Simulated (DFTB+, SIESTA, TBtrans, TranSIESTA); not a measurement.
# Transport through 1,2-ethanediamine between two Cu chains (relaxed at zero bias, lead layers held), part 2 of 6

Aim: how much does the transmission of 1,2-ethanediamine between two Cu chains (relaxed at zero bias, lead layers held) hang on the level of theory, and what does each level cost? The current runs along the third cell vector; the first and last atoms are layers of the leads.

SIESTA 5.4.2, TranSIESTA 5.4.2, TBtrans 5.4.2, DFTB+ 25.1 and DFTB+ 25.1, with a numpy script; PBE, numerical atomic orbitals (DZP), PseudoDojo norm-conserving files converted to PSML; other levels are named step by step (the session's first sound run).

So far. Step 2 (Relaxation with the leads held): The path lists 16 of the run's 17 geometries; the energy of the last one is missing from the table. From the first geometry to the last the energy changes by -0.188 eV. Step 3 (Bulk run of the lead): SIESTA lists orbital radii in bohr. The longest on the lead's atoms, 6.29 bohr, is 3.33 Å, so two such orbitals overlap up to 6.66 Å; the nearest atoms of layers two apart are 11.50 Å apart.

In doubt: a PseudoDojo file used here is known to give poor structures and forces, which bears on pressures, cells, forces and phonons.

### Step 4. Self-consistent junction, 0 V, case PBE, DZP

This step: PBE, numerical atomic orbitals (DZP), PseudoDojo norm-conserving files converted to PSML; open system by non-equilibrium Green functions (TranSIESTA 5.4.2).

System of this step: 1,2-ethanediamine between two Cu chains as built, then relaxed. The cell holds 24 atoms: 12 Cu, 2 N, 8 H and 2 C. Its edges and angles: a = 9.000 Å, b = 9.000 Å, c = 32.763 Å, α = 90.0°, β = 90.0°, γ = 90.0°. Regions: left electrode layer, 4 atoms (4 Cu); scattering region, 16 atoms (4 Cu, 2 N, 8 H and 2 C); right electrode layer, 4 atoms (4 Cu). Vacuum lies along a and b. The structure's axis is c.

Now the junction itself. A periodic cycle gives a start, then the density is found from Green functions with open boundaries, summed on a complex contour that starts below the deepest valence shell.

Input file DEV.fdf:

```
SystemLabel DEV
NumberOfAtoms 24
NumberOfSpecies 4
%block ChemicalSpeciesLabel
  1 29 Cu
  2 7 N
  3 1 H
  4 6 C
%endblock ChemicalSpeciesLabel
LatticeConstant 1.0 Ang
%block LatticeVectors
  9.000000 0.000000 0.000000
  0.000000 9.000000 0.000000
  0.000000 0.000000 32.762800
%endblock LatticeVectors
AtomicCoordinatesFormat Ang
%block AtomicCoordinatesAndAtomicSpecies
  4.500000 4.500000 1.150000 1
  4.500000 4.500000 3.450000 1
  4.500000 4.500000 5.750000 1
  4.500000 4.500000 8.050000 1
  4.518493 4.500025 10.310644 1
  4.520392 4.499853 12.546013 1
  3.975502 4.500065 14.507529 2
  3.350840 5.329473 14.532646 3
  3.350437 3.670576 14.533038 3
  5.534444 5.397316 15.621516 3
  5.534457 3.602761 15.621619 3
  4.871974 4.499951 15.701070 4
  4.128008 4.500122 17.061670 4
  3.465503 3.602723 17.141166 3
  3.465595 5.397273 17.141267 3
  5.649547 3.670719 18.229729 3
  5.649184 5.329600 18.230178 3
  5.024573 4.499814 18.255215 2
  4.479562 4.499803 20.216562 1
  4.481523 4.500037 22.451980 1
  4.500000 4.500000 24.712800 1
  4.500000 4.500000 27.012800 1
  4.500000 4.500000 29.312800 1
  4.500000 4.500000 31.612800 1
%endblock AtomicCoordinatesAndAtomicSpecies
XC.Functional GGA
XC.Authors PBE
PAO.BasisSize DZP
PAO.EnergyShift 0.01 Ry
PAO.SplitNorm 0.15
Mesh.Cutoff 300 Ry
ElectronicTemperature 300 K
Spin non-polarized
MaxSCFIterations 200
SCF.MustConverge true
SCF.DM.Tolerance 0.002
SCF.H.Tolerance 0.03 eV
TS.SCF.DM.Tolerance 0.0001
TS.SCF.H.Tolerance 2.205e-04 Ry
SCF.Mixer.Method Pulay
SCF.Mixer.Weight 0.1
SCF.Mixer.History 10
WriteMullikenPop 1
%block kgrid.MonkhorstPack
  1 0 0 0.0
  0 1 0 0.0
  0 0 5 0.0
%endblock kgrid.MonkhorstPack
%block TS.Elecs
  Left
  Right
%endblock TS.Elecs
%block TS.Elec.Left
  HS ELEC.TSHS
  DM-init bulk
  chemical-potential Left
  semi-inf-direction -A3
  electrode-position 1
  bulk true
  Eta 0.0001 eV
  Out-of-core true
  tbt.Out-of-core false
%endblock TS.Elec.Left
%block TS.Elec.Right
  HS ELEC.TSHS
  DM-init bulk
  chemical-potential Right
  semi-inf-direction +A3
  electrode-position end -1
  bulk true
  Eta 0.0001 eV
  Out-of-core true
  tbt.Out-of-core false
%endblock TS.Elec.Right
%block TS.ChemPots
  Left
  Right
%endblock TS.ChemPots
%block TS.ChemPot.Left
  mu V/2
  contour.eq
    begin
      C-Left
      T-Left
    end
%endblock TS.ChemPot.Left
%block TS.Contour.C-Left
  part circle
  from -130.0 eV + V/2 to -10 kT + V/2
  points 40
  method g-legendre
%endblock TS.Contour.C-Left
%block TS.Contour.T-Left
  part tail
  from prev to inf
  points 10
  method g-fermi
%endblock TS.Contour.T-Left
%block TS.ChemPot.Right
  mu -V/2
  contour.eq
    begin
      C-Right
      T-Right
    end
%endblock TS.ChemPot.Right
%block TS.Contour.C-Right
  part circle
  from -130.0 eV - V/2 to -10 kT - V/2
  points 40
  method g-legendre
%endblock TS.Contour.C-Right
%block TS.Contour.T-Right
  part tail
  from prev to inf
  points 10
  method g-fermi
%endblock TS.Contour.T-Right
TS.Elecs.Neglect.Principal true
TS.Contours.Eq.Pole 2.5 eV
%block TS.Contours.nEq
  neq
%endblock TS.Contours.nEq
%block TS.Contour.nEq.neq
  part line
  from -|V|/2 - 5 kT to |V|/2 + 5 kT
  delta 0.02 eV
  method mid-rule
%endblock TS.Contour.nEq.neq
SaveElectrostaticPotential true
DM.UseSaveDM true
SolutionMethod transiesta
TS.Voltage 0 eV
TS.SCF.dQ.Converge false
TS.Contours.nEq.Eta 0.005 eV
```

On the command line:

```
$ OMP_NUM_THREADS=1 mpirun -n 2 siesta DEV.fdf > dzp.scf0.out
```

Output:

```text
[set-up: chosen lines alone; mixer, timer, moment and ruler lines and repeats of a warning are left out throughout]
                           *  WELCOME TO SIESTA  *
reinit: Reading from file DEV.fdf
reinit: System Label: DEV
Semicore shell(s) with  8 electrons included in the valence for Cu
# WARNING: This information might be incomplete!
siesta: System type = chain
initatomlists: Number of atoms, orbitals, and projectors:     24   320   288
redata: Spin configuration                          = none
redata: Mesh Cutoff                                 =   300.0000 Ry
redata: Max. number of SCF Iter                     =      200
Total number of electrons:   254.000000
siesta: k-grid: Number of k-points = 3
ts: Voltage                                         =    0.0000 Volts
ts: Electronic temperature                          =  300.000000 K
ts: Solution method                                 =    BTD
ts:           >> Electrodes <<
ts: >> Left
ts:   Semi-infinite direction for electrode         = negative wrt. E3
ts:   Chemical shift                                =    0.000000 eV
ts:   Electronic temperature                        =  300.000000 K
ts:   Bulk H, S in electrode region                 =    T
ts: >> Right
ts:   Semi-infinite direction for electrode         = positive wrt. E3
ts:   Chemical shift                                =    0.000000 eV
ts:   Electronic temperature                        =  300.000000 K
ts:   Bulk H, S in electrode region                 =    T
ts:            >> Residual contour <<
ts:    Number of poles                              =   16
ts:          >> Equilibrium contour <<
 Left principal cell is perfect!
 Right principal cell is perfect!
Attempting to read DM, EDM from TSDE file... Failed...
Attempting to read DM from file... Failed...
transiesta: Initialization run using siesta
InitMesh: MESH = 96 x 96 x 360 = 3317760
InitMesh: Mesh cutoff (required, used) =   300.000   314.456 Ry
[...]
iscf     Eharris(eV)        E_KS(eV)     FreeEng(eV)     dDmax    Ef(eV) dHmax(eV)
   scf:    1   -57174.580636   -61003.906985   -61004.127502  4.129200  2.001741142.862370
   scf:    2   -48933.231008   -58654.945701   -58654.950975  4.890365  2.861337442.170210
   scf:    3   -63280.841610   -62854.854670   -62854.863395  1.753297 -3.387930 34.860553
   scf:    4   -62876.369299   -62868.250449   -62868.285699  0.166681 -3.333691 24.629015
   scf:    5   -62795.175227   -62839.778234   -62839.907914  0.341366 -3.187625 44.116099
   scf:    6   -62895.144512   -62875.625205   -62875.714002  0.451909 -3.522012 17.943433
   scf:    7   -62812.616334   -62851.189019   -62851.308185  0.528552 -3.560070 48.603554
   scf:    8   -62813.130950   -62844.666368   -62844.784409  0.628904 -3.573200 51.138476
   scf:    9   -62877.291436   -62880.750426   -62880.854118  0.704230 -3.813669  5.326845
   scf:   10   -62883.120571   -62882.709184   -62882.779865  0.197933 -3.871404  2.667785
   scf:   11   -62882.535447   -62882.740625   -62882.787801  0.091999 -3.920157  2.911536
   scf:   12   -62882.899918   -62882.828129   -62882.877991  0.040471 -3.920640  2.076939
   scf:   13   -62881.257906   -62882.497766   -62882.583959  0.157256 -3.985822  4.109503
   scf:   14   -62882.962772   -62882.892459   -62882.957654  0.089074 -3.985147  2.002245
   scf:   15   -62882.919649   -62882.909004   -62882.970925  0.010199 -3.993045  1.752557
   scf:   16   -62882.993684   -62882.963030   -62883.027254  0.027115 -3.980978  0.989568
   scf:   17   -62882.972557   -62882.968528   -62883.033989  0.006596 -3.979473  0.790230
   scf:   18   -62882.969170   -62882.969214   -62883.035076  0.005037 -3.984886  0.770033
   scf:   19   -62882.978798   -62882.978119   -62883.042689  0.018402 -4.004479  0.128661
   scf:   20   -62882.978429   -62882.978627   -62883.043163  0.002230 -4.002372  0.117622
   scf:   21   -62882.973167   -62882.976640   -62883.043384  0.008531 -4.004705  0.107747
   scf:   22   -62882.977671   -62882.977189   -62883.043684  0.002114 -4.005374  0.069137
   scf:   23   -62882.978647   -62882.978029   -62883.043857  0.002834 -4.006299  0.018547
   scf:   24   -62882.977716   -62882.977881   -62883.043877  0.000581 -4.007315  0.012854
SCF Convergence by DM+H criterion
max |DM_out - DM_in|         :     0.0005805396
max |H_out - H_in|      (eV) :     0.0128541343
SCF cycle converged after 24 iterations
[...]
*  WELCOME TO TRANSIESTA  *
[...]
transiesta: Initializing bulk DM in electrodes.
[...]
transiesta: Charge distribution, target =    254.00000
Total charge                  [Q]  :    253.89158
Device                        [D]  :    101.45461
Left                          [E1] :    75.54896
Left                 / device [C1] :     0.44404
Right                         [E2] :    75.54896
Right                / device [C2] :     0.44397
Other                         [O]  :      0.45104
Excess charge                [dQ]  : -1.08419E-01
[... further lines left out ...]
ts-q:   101.455    75.549     0.438    75.549     0.438 -0.120E+00
ts-scf:    6   -74636.032136   -74636.365667   -74636.365667  0.019120 -4.007315  0.940379
ts-q:   101.477    75.549     0.438    75.549     0.438 -0.973E-01
ts-scf:    7   -74636.594183   -74636.473992   -74636.473992  0.010568 -4.007315  0.615416
ts-q:   101.512    75.549     0.437    75.549     0.437 -0.649E-01
ts-scf:    8   -74636.708678   -74636.582363   -74636.582363  0.005813 -4.007315  0.142619
ts-q:   101.508    75.549     0.438    75.549     0.439 -0.659E-01
ts-scf:    9   -74636.762952   -74636.673264   -74636.673264  0.002706 -4.007315  0.175396
ts-q:   101.504    75.549     0.439    75.549     0.439 -0.699E-01
ts-scf:   10   -74636.656886   -74636.666757   -74636.666757  0.002275 -4.007315  0.120731
ts-q:   101.485    75.549     0.438    75.549     0.438 -0.902E-01
ts-scf:   11   -74636.393957   -74636.538967   -74636.538967  0.004824 -4.007315  0.456399
ts-q:   101.514    75.549     0.437    75.549     0.437 -0.629E-01
ts-scf:   12   -74636.751745   -74636.637338   -74636.637338  0.005050 -4.007315  0.057059
ts-q:   101.516    75.549     0.437    75.549     0.437 -0.609E-01
ts-scf:   13   -74636.638964   -74636.637511   -74636.637511  0.001144 -4.007315  0.032617
ts-q:   101.516    75.549     0.437    75.549     0.437 -0.616E-01
ts-scf:   14   -74636.633852   -74636.635932   -74636.635932  0.000211 -4.007315  0.026940
ts-q:   101.514    75.549     0.437    75.549     0.437 -0.631E-01
ts-scf:   15   -74636.623918   -74636.630440   -74636.630440  0.000331 -4.007315  0.009768
ts-q:   101.514    75.549     0.437    75.549     0.437 -0.627E-01
ts-scf:   16   -74636.632620   -74636.631407   -74636.631407  0.000158 -4.007315  0.003051
ts-q:   101.514    75.549     0.437    75.549     0.437 -0.627E-01
ts-scf:   17   -74636.630988   -74636.631193   -74636.631193  0.000028 -4.007315  0.001718
SCF Convergence by DM+H criterion
max |DM_out - DM_in|         :     0.0000283144
max |H_out - H_in|      (eV) :     0.0017182376
     Q(TS) - Q(dev)          :    -0.0626947991
SCF cycle converged after 17 iterations
[...]
siesta: E_KS(eV) =           -62884.3709
[...]
Max    1.824578    constrained
[...]
Max    1.824578    constrained
[...]
transiesta: Charge distribution, target =    254.00000
Total charge                  [Q]  :    253.93731
Device                        [D]  :    101.51442
Left                          [E1] :    75.54896
Left                 / device [C1] :     0.43693
Right                         [E2] :    75.54896
Right                / device [C2] :     0.43700
Other                         [O]  :      0.45104
Excess charge                [dQ]  : -6.26948E-02
[...]
siesta: Final energy (eV):
siesta:  Band Struct. =   -8988.836953
siesta:       Kinetic =   29325.484435
siesta:       Hartree =   54321.746074
siesta:         Edftu =       0.000000
siesta:       Eso     =       0.000000
siesta:    Ext. field =       0.000000
siesta:         Exch. =   -7581.305810
siesta:         Corr. =    -398.432219
siesta:     Bulk bias =       0.000000
siesta:   Exch.-corr. =   -7979.738030
siesta:  Ion-electron = -138668.842157
siesta:       Ion-ion =     116.978739
siesta:       Ekinion =       0.000000
siesta: D3 dispersion =       0.000000
siesta:         Total =  -62884.370940
ts:         E-dN  =       0.000000
ts:     Band Stru =   -3271.156402
ts:       Kinetic =   10255.071683
ts:      Ion-elec = -131350.689660
ts:         Total =  -74636.631193
siesta:         Fermi =      -4.007315
siesta: Atomic forces (eV/Ang):
siesta:      1   -0.000011    0.000000   -0.012199
siesta:      2   -0.000083    0.000000   -0.001449
siesta:      3   -0.003075    0.000014    0.432538
siesta:      4    0.042338   -0.000107    1.012614
siesta:      5   -0.048570    0.000107   -1.824578
siesta:      6    0.014122   -0.000198    0.007967
siesta:      7   -0.016145   -0.011508   -0.044095
siesta:      8   -0.023918   -0.009250   -0.025278
siesta:      9   -0.017625    0.018821   -0.025748
siesta:     10    0.007860   -0.018363   -0.001699
siesta:     11    0.009364    0.014684   -0.002278
siesta:     12    0.020277    0.006451   -0.013546
siesta:     13   -0.018830   -0.009337    0.014094
siesta:     14   -0.007156    0.019399    0.001592
siesta:     15   -0.010350   -0.013181    0.002392
siesta:     16    0.025667    0.007192    0.024120
siesta:     17    0.018469   -0.018037    0.026271
siesta:     18    0.012508    0.012253    0.042992
siesta:     19   -0.014251   -0.000269   -0.007219
siesta:     20    0.048506    0.000145    1.821407
siesta:     21   -0.042368   -0.000121   -1.010380
siesta:     22    0.003080    0.000016   -0.431726
siesta:     23    0.000083   -0.000000    0.001433
siesta:     24    0.000011    0.000000    0.012191
siesta: ----------------------------------------
siesta:    Tot   -0.000097   -0.001288   -0.000586
[...]
WARNING: BASIS_ENTHALPY and BASIS_HARRIS_ENTHALPY files are deprecated. They will be removed in future releases.
[...]
Mulliken Atomic Populations:
Atom #   charge [q] valence [e]  Species
     1    -0.000000   19.000000  Cu
     2     0.000000   19.000000  Cu
     3    -0.004493   19.004493  Cu
     4     0.011550   18.988450  Cu
     5    -0.112425   19.112425  Cu
     6    -0.039956   19.039956  Cu
     7     0.302327    4.697673  N
     8    -0.091027    1.091027  H
     9    -0.090928    1.090928  H
    10    -0.158555    1.158555  H
    11    -0.158563    1.158563  H
    12     0.373424    3.626576  C
    13     0.373449    3.626551  C
    14    -0.158551    1.158551  H
    15    -0.158569    1.158569  H
    16    -0.091037    1.091037  H
    17    -0.090962    1.090962  H
    18     0.302327    4.697673  N
    19    -0.039840   19.039840  Cu
    20    -0.112499   19.112499  Cu
    21     0.011505   18.988495  Cu
    22    -0.004482   19.004482  Cu
    23    -0.000000   19.000000  Cu
    24     0.000000   19.000000  Cu
--------------------
 Total     0.062695
[...]
dhscf: Vacuum level (max, mean) =    0.096227   -0.491360 eV
[...]
Job completed
Job completed
```

Elapsed: 100 s, on 2 MPI ranks of Intel Xeon 6975P-C (Granite Rapids), shared host; peak memory 0.85 GiB.

Numbers from this step:

* orbitals: 320
* excess charge of the open region: -0.0627 e

The open region is not held to a fixed charge; it ends 0.063 electron under neutrality, which can shift levels.

[end of part 2 of 6]

[Logs are printed without paths, hosts, clocks, repeated set-up lines and the standing remarks that a program may print on its own settings, such as how far it seeks lower states.]

[Hosts, paths, dates, database ids (printed as entryN), source tags and the programs' standing remarks are cut or masked in the printed files.]

[The hand estimate by Mott's formula is printed only where it lies within 25 % of the full integral.]
